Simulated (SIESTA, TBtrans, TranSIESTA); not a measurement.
## Green-function transport: 2 Rh atoms in a Rh chain

Aim: the current through 2 Rh atoms in a Rh chain as the bias grows, with the potential solved under bias. The current runs along the third cell vector; the first and last atoms are layers of the leads.

Main program and level: SIESTA 5.4.2, TranSIESTA 5.4.2 and TBtrans 5.4.2; PBE, numerical atomic orbitals (SZP), PseudoDojo norm-conserving files converted to PSML; Green functions with half-infinite leads, in the first sound run; inputs show where later runs differ.

This is a report of a sequence of runs, with most program output left out.

## Step 1: Set-up

The cell holds 14 atoms: 14 Rh. Cell: a = 9.000 Å, b = 9.000 Å, c = 32.200 Å, α = 90.0°, β = 90.0°, γ = 90.0°. Regions: left electrode layer, 4 atoms (4 Rh); scattering region, 6 atoms (6 Rh); right electrode layer, 4 atoms (4 Rh). Vacuum lies along a and b. The structure's axis is c.

Structure file:

```xyz
14
Lattice="9.0000 0.0000 0.0000 0.0000 9.0000 0.0000 0.0000 0.0000 32.2000" Properties=species:S:1:pos:R:3
Rh    4.5000    4.5000    1.1500
Rh    4.5000    4.5000    3.4500
Rh    4.5000    4.5000    5.7500
Rh    4.5000    4.5000    8.0500
Rh    4.5000    4.5000   10.3500
Rh    4.5000    4.5000   12.6500
Rh    4.5000    4.5000   14.9500
Rh    4.5000    4.5000   17.2500
Rh    4.5000    4.5000   19.5500
Rh    4.5000    4.5000   21.8500
Rh    4.5000    4.5000   24.1500
Rh    4.5000    4.5000   26.4500
Rh    4.5000    4.5000   28.7500
Rh    4.5000    4.5000   31.0500
```

## Step 2: Bulk run of the lead

First the electrode alone: a periodic run of one principal layer, saved for the self-energies. Its Fermi level is the reference for all that follows.

File ELEC.fdf:

```
SystemLabel ELEC
NumberOfAtoms 4
NumberOfSpecies 1
%block ChemicalSpeciesLabel
  1 45 Rh
%endblock ChemicalSpeciesLabel
LatticeConstant 1.0 Ang
%block LatticeVectors
  9.000000 0.000000 0.000000
  0.000000 9.000000 0.000000
  0.000000 0.000000 9.200000
%endblock LatticeVectors
AtomicCoordinatesFormat Ang
%block AtomicCoordinatesAndAtomicSpecies
  4.500000 4.500000 1.150000 1
  4.500000 4.500000 3.450000 1
  4.500000 4.500000 5.750000 1
  4.500000 4.500000 8.050000 1
%endblock AtomicCoordinatesAndAtomicSpecies
XC.Functional GGA
XC.Authors PBE
PAO.BasisSize SZP
PAO.EnergyShift 0.01 Ry
PAO.SplitNorm 0.15
Mesh.Cutoff 300 Ry
ElectronicTemperature 300 K
Spin non-polarized
MaxSCFIterations 200
SCF.MustConverge true
SCF.DM.Tolerance 0.0001
SCF.H.Tolerance 0.001 eV
SCF.Mixer.Method Pulay
SCF.Mixer.Weight 0.1
SCF.Mixer.History 10
WriteMullikenPop 1
%block kgrid.MonkhorstPack
  1 0 0 0.0
  0 1 0 0.0
  0 0 34 0.0
%endblock kgrid.MonkhorstPack
Diag.ParallelOverK true
TS.HS.Save true
TS.DE.Save true
```

Command:

```
$ OMP_NUM_THREADS=1 mpirun -n 2 siesta ELEC.fdf > main.lead.out
```

The job ended after 7 s (2 MPI ranks of Arm Neoverse V1, shared host; peak memory 0.44 GiB).

Numbers from this step:

```yaml
free_energy: -12744.7017 eV
fermi_energy: -4.240 eV
orbitals: 52
largest_coupling_past_the_next_principal_layer: 0 eV
```

SIESTA lists orbital radii in bohr. The longest on the lead's atoms, 7.30 bohr, is 3.86 Å, so two such orbitals overlap up to 7.72 Å; the nearest atoms of layers two apart are 11.50 Å apart. The projectors of the pseudopotentials let the Hamiltonian reach a little farther than the overlap.

The open system couples each principal layer to its neighbours alone. The stored Hamiltonian has no element past the next layer.

## Step 3: Self-consistent junction, 0 V

This step: PBE, numerical atomic orbitals (SZP), PseudoDojo norm-conserving files converted to PSML; open system by non-equilibrium Green functions (TranSIESTA 5.4.2).

Now the junction itself. A periodic cycle gives a start, then the density is found from Green functions with open boundaries, summed on a complex contour that starts below the deepest valence shell.

File DEV.fdf:

```
SystemLabel DEV
NumberOfAtoms 14
NumberOfSpecies 1
%block ChemicalSpeciesLabel
  1 45 Rh
%endblock ChemicalSpeciesLabel
LatticeConstant 1.0 Ang
%block LatticeVectors
  9.000000 0.000000 0.000000
  0.000000 9.000000 0.000000
  0.000000 0.000000 32.200000
%endblock LatticeVectors
AtomicCoordinatesFormat Ang
%block AtomicCoordinatesAndAtomicSpecies
  4.500000 4.500000 1.150000 1
  4.500000 4.500000 3.450000 1
  4.500000 4.500000 5.750000 1
  4.500000 4.500000 8.050000 1
  4.500000 4.500000 10.350000 1
  4.500000 4.500000 12.650000 1
  4.500000 4.500000 14.950000 1
  4.500000 4.500000 17.250000 1
  4.500000 4.500000 19.550000 1
  4.500000 4.500000 21.850000 1
  4.500000 4.500000 24.150000 1
  4.500000 4.500000 26.450000 1
  4.500000 4.500000 28.750000 1
  4.500000 4.500000 31.050000 1
%endblock AtomicCoordinatesAndAtomicSpecies
XC.Functional GGA
XC.Authors PBE
PAO.BasisSize SZP
PAO.EnergyShift 0.01 Ry
PAO.SplitNorm 0.15
Mesh.Cutoff 300 Ry
ElectronicTemperature 300 K
Spin non-polarized
MaxSCFIterations 200
SCF.MustConverge true
SCF.DM.Tolerance 0.002
SCF.H.Tolerance 0.03 eV
TS.SCF.DM.Tolerance 0.0001
TS.SCF.H.Tolerance 2.205e-04 Ry
SCF.Mixer.Method Pulay
SCF.Mixer.Weight 0.1
SCF.Mixer.History 10
WriteMullikenPop 1
%block kgrid.MonkhorstPack
  1 0 0 0.0
  0 1 0 0.0
  0 0 5 0.0
%endblock kgrid.MonkhorstPack
%block TS.Elecs
  Left
  Right
%endblock TS.Elecs
%block TS.Elec.Left
  HS ELEC.TSHS
  DM-init bulk
  chemical-potential Left
  semi-inf-direction -A3
  electrode-position 1
  bulk true
  Eta 0.0001 eV
  Out-of-core true
  tbt.Out-of-core false
%endblock TS.Elec.Left
%block TS.Elec.Right
  HS ELEC.TSHS
  DM-init bulk
  chemical-potential Right
  semi-inf-direction +A3
  electrode-position end -1
  bulk true
  Eta 0.0001 eV
  Out-of-core true
  tbt.Out-of-core false
%endblock TS.Elec.Right
%block TS.ChemPots
  Left
  Right
%endblock TS.ChemPots
%block TS.ChemPot.Left
  mu V/2
  contour.eq
    begin
      C-Left
      T-Left
    end
%endblock TS.ChemPot.Left
%block TS.Contour.C-Left
  part circle
  from -100.0 eV + V/2 to -10 kT + V/2
  points 40
  method g-legendre
%endblock TS.Contour.C-Left
%block TS.Contour.T-Left
  part tail
  from prev to inf
  points 10
  method g-fermi
%endblock TS.Contour.T-Left
%block TS.ChemPot.Right
  mu -V/2
  contour.eq
    begin
      C-Right
      T-Right
    end
%endblock TS.ChemPot.Right
%block TS.Contour.C-Right
  part circle
  from -100.0 eV - V/2 to -10 kT - V/2
  points 40
  method g-legendre
%endblock TS.Contour.C-Right
%block TS.Contour.T-Right
  part tail
  from prev to inf
  points 10
  method g-fermi
%endblock TS.Contour.T-Right
TS.Elecs.Neglect.Principal true
TS.Contours.Eq.Pole 2.5 eV
%block TS.Contours.nEq
  neq
%endblock TS.Contours.nEq
%block TS.Contour.nEq.neq
  part line
  from -|V|/2 - 5 kT to |V|/2 + 5 kT
  delta 0.02 eV
  method mid-rule
%endblock TS.Contour.nEq.neq
SaveElectrostaticPotential true
DM.UseSaveDM true
SolutionMethod transiesta
TS.Voltage 0 eV
TS.SCF.dQ.Converge false
TS.Contours.nEq.Eta 0.005 eV
```

Command:

```
$ OMP_NUM_THREADS=1 mpirun -n 2 siesta DEV.fdf > main.scf0.out
```

Wall time 49 s (2 MPI ranks); peak memory 0.82 GiB.

This step gave:

| Quantity | Value |
| --- | --- |
| orbitals | 182 |
| excess charge of the open region | 0.00205 e |

The open region is not held to a fixed charge; it ends 0.0021 electron over neutrality, which is small.

## Step 4: T(E) at 0 V

This step: PBE, numerical atomic orbitals (SZP), PseudoDojo norm-conserving files converted to PSML; open system by non-equilibrium Green functions (TBtrans 5.4.2).

T(E) comes from the Green function of the saved Hamiltonian with both leads attached, energy by energy.

File TBT.fdf:

```
TS.Voltage 0 eV
%block TBT.k
  1 0 0 0.0
  0 1 0 0.0
  0 0 1 0.0
%endblock TBT.k
%block TBT.Contour.line
  from -2.0125 eV to 2.0125 eV
  delta 0.025 eV
  method mid-rule
%endblock TBT.Contour.line
TBT.T.Bulk true
TBT.DOS.Gf true
TBT.T.Eig 3
TBT.Elecs.Eta 0.0001 eV
TBT.DOS.A true
TBT.Current.Orb true
%include DEV.fdf
```

Command:

```
$ OMP_NUM_THREADS=1 mpirun -n 2 tbtrans TBT.fdf > main.tbt0.out
```

Run time: 2.2 s. Hardware: 2 MPI ranks; peak memory 0.19 GiB.

Numbers from this step:

```yaml
transmission_at_the_fermi_level: 5.998
open_channels_of_the_lead: 5.990
conductance: 5.601 G₀
thermopower: 15.15 μV/K
```

One spin. Transmission against energy, zero at the Fermi level:

```tsv
energy (eV)	transmission
-2.000	3.00
-1.800	3.00
-1.600	3.00
-1.400	3.00
-1.200	3.31
-1.000	4.00
-0.800	6.00
-0.600	6.00
-0.400	6.00
-0.200	6.00
0.000	6.00
0.200	4.00
0.400	4.00
0.600	4.00
0.800	4.00
1.000	3.00
1.200	1.000
1.400	1.000
1.600	1.000
1.800	1.000
2.000	1.000
```

Mulliken DOS an atom, one spin over height of the atomic layer and energy from the Fermi level.

Ten even steps from '_' (0.1 states/eV) to '@' (3.5 states/eV), each cell a mean:
```
____________
____________
____________
____________
____________
::........::
::::::::::::
::........::
............
............
************
############
++++++++++++
++++++++++++
++++++++++++
############
============
%%@@@@@@@@%%
____________
____________
____________
____________
```
Columns: height of the atomic layer (Å) from 10.3 to 21.9; rows upwards: energy from the Fermi level (eV) from -2 to 2.

One spin. The open channels of the lead by energy, zero at the Fermi level:

```tsv
energy (eV)	open channels of the lead
-2.000	3.00
-1.900	3.00
-1.800	3.00
-1.700	3.00
-1.600	3.00
-1.500	3.00
-1.400	3.00
-1.300	3.00
-1.200	3.26
-1.100	4.00
-1.000	4.00
-0.900	5.99
-0.800	5.99
-0.700	5.99
-0.600	6.00
-0.500	6.00
-0.400	6.00
-0.300	6.00
-0.200	5.99
-0.100	5.99
0.000	5.99
0.100	4.00
0.200	4.00
0.300	4.00
0.400	4.00
0.500	4.00
0.600	4.00
0.700	4.00
0.800	4.00
0.900	4.00
1.000	3.00
1.100	3.00
1.200	1.000
1.300	1.000
1.400	1.000
1.500	1.000
1.600	1.000
1.700	1.000
1.800	1.000
1.900	1.000
2.000	1.000
```

The density of states, device has structure finer than the step of the table below, so its rows give means over 0.2 eV, whole bins alone (the curve runs from -2 to 2 eV). Peaks (eV: height): -1.20: 73.0, -0.97: 36.3, 0.03: 48.6.

One spin; device region. Density of states, device against energy, zero at the Fermi level; means over each step:

```tsv
energy (eV)	density of states, device (states/eV)
-1.8	2.25
-1.6	2.21
-1.4	2.20
-1.2	13.4
-1.0	14.2
-0.8	14.2
-0.6	11.6
-0.4	11.2
-0.2	12.6
0.0	17.7
0.2	3.68
0.4	3.87
0.6	4.29
0.8	5.58
1.0	5.23
1.2	2.02
1.4	0.528
1.6	0.503
1.8	0.484
```

Eigenchannel transmission against energy, zero at the Fermi level:

```tsv
energy (eV)	channel 1	channel 2 = channel 3
-2.000	1.000	1.000
-1.900	1.000	1.000
-1.800	1.000	1.000
-1.700	1.000	1.000
-1.600	1.000	1.000
-1.500	1.000	1.000
-1.400	1.000	1.000
-1.300	1.000	1.000
-1.200	1.000	1.000
-1.100	1.000	1.000
-1.000	1.000	1.000
-0.900	1.000	1.000
-0.800	1.000	1.000
-0.700	1.000	1.000
-0.600	1.000	1.000
-0.500	1.000	1.000
-0.400	1.000	1.000
-0.300	1.000	1.000
-0.200	1.000	1.000
-0.100	1.000	1.000
0.000	1.000	1.000
0.100	1.000	1.000
0.200	1.000	1.000
0.300	1.000	1.000
0.400	1.000	1.000
0.500	1.000	1.000
0.600	1.000	1.000
0.700	1.000	1.000
0.800	1.000	1.000
0.900	1.000	1.000
1.000	1.000	1.000
1.100	1.000	1.000
1.200	1.000	1.5e-7
1.300	1.000	8.5e-9
1.400	1.000	1.8e-9
1.500	1.000	6.2e-10
1.600	1.000	2.9e-10
1.700	1.000	1.6e-10
1.800	1.000	1.1e-10
1.900	1.000	7.8e-11
2.000	1.000	6.6e-11
```

The conductance is 5.60 G0. By hand: With G0 = 2e²/h = 77.48 µS, G = 5.60 × 77.48 µS = 434 µS, a resistance of 2.30 kΩ.

## Step 5: Self-consistent junction under bias

This step: PBE, numerical atomic orbitals (SZP), PseudoDojo norm-conserving files converted to PSML; open system by non-equilibrium Green functions (TranSIESTA 5.4.2).

The lower lead's level is set to -0.15 eV and the upper one's to +0.15 eV. The run starts from the density of the voltage before, since a large jump in bias often fails to converge.

DEV.fdf: that of step 3 with these lines changed.

```diff
@@ -37,3 +37,3 @@
 Spin non-polarized
-MaxSCFIterations 200
+MaxSCFIterations 120
 SCF.MustConverge true
@@ -42,6 +42,6 @@
 TS.SCF.DM.Tolerance 0.0001
-TS.SCF.H.Tolerance 2.205e-04 Ry
+TS.SCF.H.Tolerance 3.675e-04 Ry
 SCF.Mixer.Method Pulay
 SCF.Mixer.Weight 0.1
-SCF.Mixer.History 10
+SCF.Mixer.History 4
 WriteMullikenPop 1
@@ -136,3 +136,3 @@
 SolutionMethod transiesta
-TS.Voltage 0 eV
+TS.Voltage -0.3 eV
 TS.SCF.dQ.Converge false
```

Command:

```
$ OMP_NUM_THREADS=1 mpirun -n 2 siesta DEV.fdf > main.scf-0.3.out
```

The job ended after 3.3 min (2 MPI ranks; peak memory 0.78 GiB).

The run stopped without converging, so none of its numbers is a property of the system.

Under bias the cycle did not settle; smaller steps in voltage or gentler mixing are the usual cure. The sweep ends here.

## Step 6: Summary of results

```json
{
 "conductance, first run": "5.60 G₀"
}
```

In words: The zero-bias conductance is 5.60 G0; for this first case no current-voltage curve was obtained, because fewer than two biased runs ended. The junction passes 100 % of what the lead's channels allow (their thermal mean is 5.60), close to ballistic. A band edge or a sharp feature lies within a few thermal energies of the Fermi level, so the conductance differs from T(E_F), and it and the thermopower move with small shifts of the levels. The geometry stands as built, unrelaxed. No spin polarisation was allowed, although thin structures of Rh can carry moments. The leads are evenly spaced chains of single atoms, an idealisation: real ones can dimerise or buckle, and some carry moments.

[Logs are printed without paths, hosts, clocks, repeated set-up lines and the standing remarks that a program may print on its own settings, such as how far it seeks lower states.]

[Hosts, paths, dates, database ids (printed as entryN), source tags and the programs' standing remarks are cut or masked in the printed files.]
